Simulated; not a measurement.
## Ta2NF2 MXene monolayer: dipole of the cell against applied field, fitted and tested on a withheld row

System: Ta2NF2 MXene monolayer, 2 F, 2 Ta and 1 N in the cell. Cell as run: a = 3.281, b = 3.281, c = 22.662 Å, angles 90.0, 90.0, 120.0°, 5 atoms. From the study “Ta2NF2 MXene monolayer in a perpendicular field”.

Method: plane-wave DFT, PBE-D3(BJ), built-in PAW; response to a field along the normal, atoms held. The program's warnings: vacuum below Fermi and xc potential rough in thin density. There is no gap over 0.03 eV, with or without the field. The first relaxation ran with spin and lost its moment, and the later runs have none; other magnetic states were not tried. Spin-orbit coupling is left out, which matters for the bands of elements this heavy.

Results; the value marked ? is withheld:

```csv
applied field (V/Å),dipole of the cell (e·Å)
-0.05,-0.01367
0,0.00000
0.05,0.01367
0.1,0.02734
0.2,?
0.3,0.08219
```

**Question.** What dipole of the cell should the row at applied field = 0.2 V/Å hold? Fit a suitable law to the other rows.

**Law.** In a weak field the induced dipole is proportional to the field, so the points should lie on a straight line whose intercept is the permanent dipole. In symbols, p = c0 + c1 F, with dipole of the cell in e·Å.

**Fit.** Least squares on 5 rows: the means are 0.08 for F and 0.021906 for the value; the sums about the means are Sxx = 0.073 and Sxy = 0.0199956. So c1 = Sxy/Sxx = 0.273912 and c0 = 0.021906 − c1 × 0.08 = -6.9863e-6.

```csv
applied field (V/Å),computed,fit,computed − fit
-0.05,-0.01367,-0.013703,0.000033
0,0.00000,-0.000007,0.000007
0.05,0.01367,0.013689,-0.000019
0.1,0.02734,0.027384,-0.000044
0.3,0.08219,0.082167,0.000023
```

The slope, 0.274 e Å²/V, is the response of the cell; times 14.40 eV Å it is a polarisability volume α of 3.94 Å³. Over the cell's area of 9.322 Å², 4πα/A = 5.32 Å, which in a slab model is d (1 − 1/ε).

**Prediction.** At applied field = 0.2 V/Å the law predicts 0.054775 e·Å. The computed value is 0.05472 e·Å, 0.000055 below the prediction (0.1 % of it). The row lies between fitted rows, so this is an interpolation. The miss is 2 times the rms residual of the fit, 0.000028.

Wall times in the study that this comes from, which may hold more runs than are used here (PBE-D3(BJ), Ta2NF2, 5 atoms, k-mesh 18×18×1, cutoff 420 eV), all on 4 threads of Intel Xeon Platinum 8559C (Emerald Rapids), shared host:

| run | runs | wall time |
| --- | --- | --- |
| SCF, bands and DOS | 2 | 21 to 24 s each |
| SCF and bands | 4 | 6.9 to 7.3 s each |

[Logs are printed without paths, hosts, clocks, repeated set-up lines and the standing remarks that a program may print on its own settings, such as how far it seeks lower states.]

[Hosts, paths, dates, database ids (printed as entryN), source tags and the programs' standing remarks are cut or masked in the printed files.]

[Maps of the electrostatic potential energy from the program leave out the sawtooth potential of an applied field or a dipole correction, so their vacuum need not be flat; planar profiles and work functions include it.]
